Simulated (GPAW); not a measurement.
Computed results, one entry a study.

```
! title: Hf2CCl2 MXene monolayer in an electric field
! method: GPAW, PAW setups; slab in vacuum (and 2 further levels or steps)
! program: GPAW 26.7.0
! settings of one run: mode pw, cutoff 500 eV, PBE, k mesh (12, 12), fermi-dirac smearing, smearing width 0.05 eV, nbands 160, dipole on, probe 4.8 Å, vac 7 Å
! cost: 10 runs, 25 min in all on 1 thread of AMD EPYC 9R14 (Zen 4), shared host (the runs of this entry)
! notes: The layer’s cell and atoms come from the relaxation; spin-orbit coupling and temperature are left out.
! work function, upper and lower face: 3.901 and 3.907 eV
! dipole along the normal: 2.1e-4 e Å, near the numerical noise
! induced dipole per field: 0.396 e Å per V/Å
! out-of-plane polarisability per area, α/(ε0 A): 7.13 Å
CELL_PARAMETERS angstrom
3.40889 0.00000 0.00000
-1.70444 2.95218 0.00000
0.00000 0.00000 19.91950
ATOMIC_POSITIONS crystal
Cl 0.33333 0.66667 0.35141
Hf 0.66667 0.33333 0.44128
C 0.00000 0.00000 0.50000
Hf 0.33333 0.66667 0.55872
Cl 0.66667 0.33333 0.64859
```

[Logs are printed without paths, hosts, clocks, repeated set-up lines and the standing remarks that a program may print on its own settings, such as how far it seeks lower states.]

[Hosts, paths, dates, database ids (printed as entryN), source tags and the programs' standing remarks are cut or masked in the printed files.]
